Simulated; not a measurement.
# NiI2 monolayer: the Hubbard U worked by hand

What arithmetic lies between the response of the shell of NiI2 monolayer and its U?

Calculated with an electronic-structure code; LDA, U by linear response; plane waves, U on orthogonalised atomic orbitals unless named otherwise, collinear spin, no spin–orbit coupling.

## Step 1: The structure

The cell holds 3 atoms: 1 Ni and 2 I. Cell: a = 3.892 Å, b = 3.892 Å, c = 18.272 Å, α = 90.0°, β = 90.0°, γ = 120.0°. It derives from NiI2. one layer cut from the bulk crystal, unrelaxed, 15 A of vacuum. Vacuum lies along c.

## Step 2: The response run

File input.yaml:

```yaml
crystal:
  lattice:
    - [3.892000074, 0.0, 0.0]
    - [-1.946000037, 3.370570936, 0.0]
    - [0.0, 0.0, 18.272333]
  atoms:
    - { symbol: Ni, position: [0.0, 0.0, 0.5], spin: 1.6 }
    - { symbol: I, position: [0.666666667, 0.333333333, 0.589543] }
    - { symbol: I, position: [0.333333333, 0.666666667, 0.410457] }
magnetization:
  spin_polarized: true
kpoints:
  mp_grid: { grid: [6, 6, 1] }
hamiltonian:
  xc: lda
  hubbard:
    sites: [{ species: Ni, l: d, u_eff: linear-response }]
    projectors: ortho-atomic
    lr: { qmesh: [2, 2, 1] }
scf:
  occupations: { method: fermi_dirac, width: 0.05 }
output:
  eigenvalues: true
```

Run with:

```console
$ dft run input.yaml --threads 4 --pin off --max-ram 8192MiB --backend cpu --events-out ev --progress --plain --runs-dir out
```

Numbers of over 12 decimals in the logs are rounded to 6 here.

Log:

```text
Engine: dft, aarch64-unknown-linux-gnu
Pseudopotentials: kind: paw
Pseudopotential: Ni, paw, valence charge 18, recommended cutoff 420 eV (normal), Ni.paw
Pseudopotential: I, paw, valence charge 17, recommended cutoff 420 eV (normal), I.paw
Functional definition: SPW92
  exchange = slater_x
  correlation = pw_c
[...]
k-point 1 ↑: bands = [... 22 lower, -2.5647, -2.2484, -1.9219, -1.6403, -0.9396, 3.5006, 4.2211, 4.7328, ... 3 higher]
  k-point 2 ↑: bands = [... 22 lower, -4.1615, -3.1419, -2.3298, -1.8620, -1.1768, 2.4740, 4.3391, 4.9088, ... 3 higher]
  k-point 6 ↓: bands = [... 22 lower, -3.7212, -2.7781, -2.7781, 0.1344, 0.1344, 2.9172, 5.2986, 5.2986, ... 3 higher]
Occupation matrices written to <dir>
[key lines of the parts left out:]
SCF converged after 28 iterations
Magnetization: 1.9999 μB (27.0000 up, 25.0000 down)
Free energy (F): -20483.219639 eV
Fermi energy:    -0.451469 eV
```

It took 36 s on 4 threads of Arm Neoverse V1, shared host; peak memory 0.83 GiB.

The cell holds one Ni shell, so at each wavevector the bare response χ₀ and the screened one χ are single numbers (electrons per eV of shift):

| q (fractions) | weight | χ₀ | χ |
| --- | --- | --- | --- |
| 0 0 0 | 0.25 | -0.4005 | -0.1241 |
| 0 -0.5 0 | 0.75 | -0.851 | -0.134 |

## Step 3: U from the wavevectors

In the supercell that the mesh stands for, the matrices χ₀ and χ are diagonal in q. The on-site element of χ₀⁻¹ − χ⁻¹ is then the weighted mean of 1/χ₀(q) − 1/χ(q):

| q | 1/χ₀ | 1/χ | difference (eV) | × weight |
| --- | --- | --- | --- | --- |
| 0 0 0 | -2.497 | -8.058 | 5.561 | 1.390 |
| 0 -0.5 0 | -1.175 | -7.463 | 6.288 | 4.716 |

The sum is U = 6.11 eV.

## Step 4: Results

| Property | Result |
| --- | --- |
| U by hand | 6.11 eV |
| the program's plain matrix element | 6.11 eV |
| the U that it reports | 6.19 eV |

What this shows: The hand sum gives 6.11 eV against the program's plain element of 6.11 eV; it reports 6.19 eV, after a correction for the finite mesh. The point q = 0 alone, where all images are shifted together, would give 5.56 eV. Inverting the averaged responses instead, 1/⟨χ₀⟩ − 1/⟨χ⟩ = 6.25 eV, leaves out how a shift on one site moves its neighbours. U belongs to the state on which the response was measured and to the projectors (ortho-atomic); the state printed in the log is the closing SCF at the computed U.

[Logs and program files are shortened in this print: banners, set-up blocks, solver, clock and traceback lines can be left out without a mark of their own.]

[Logs are printed without paths, hosts, clocks, repeated set-up lines and the standing remarks that a program may print on its own settings, such as how far it seeks lower states.]

[Hosts, paths, dates, database ids (printed as entryN), source tags and the programs' standing remarks are cut or masked in the printed files.]

[Where a cell is said to come from a database of computed structures, the database is the Materials Project.]
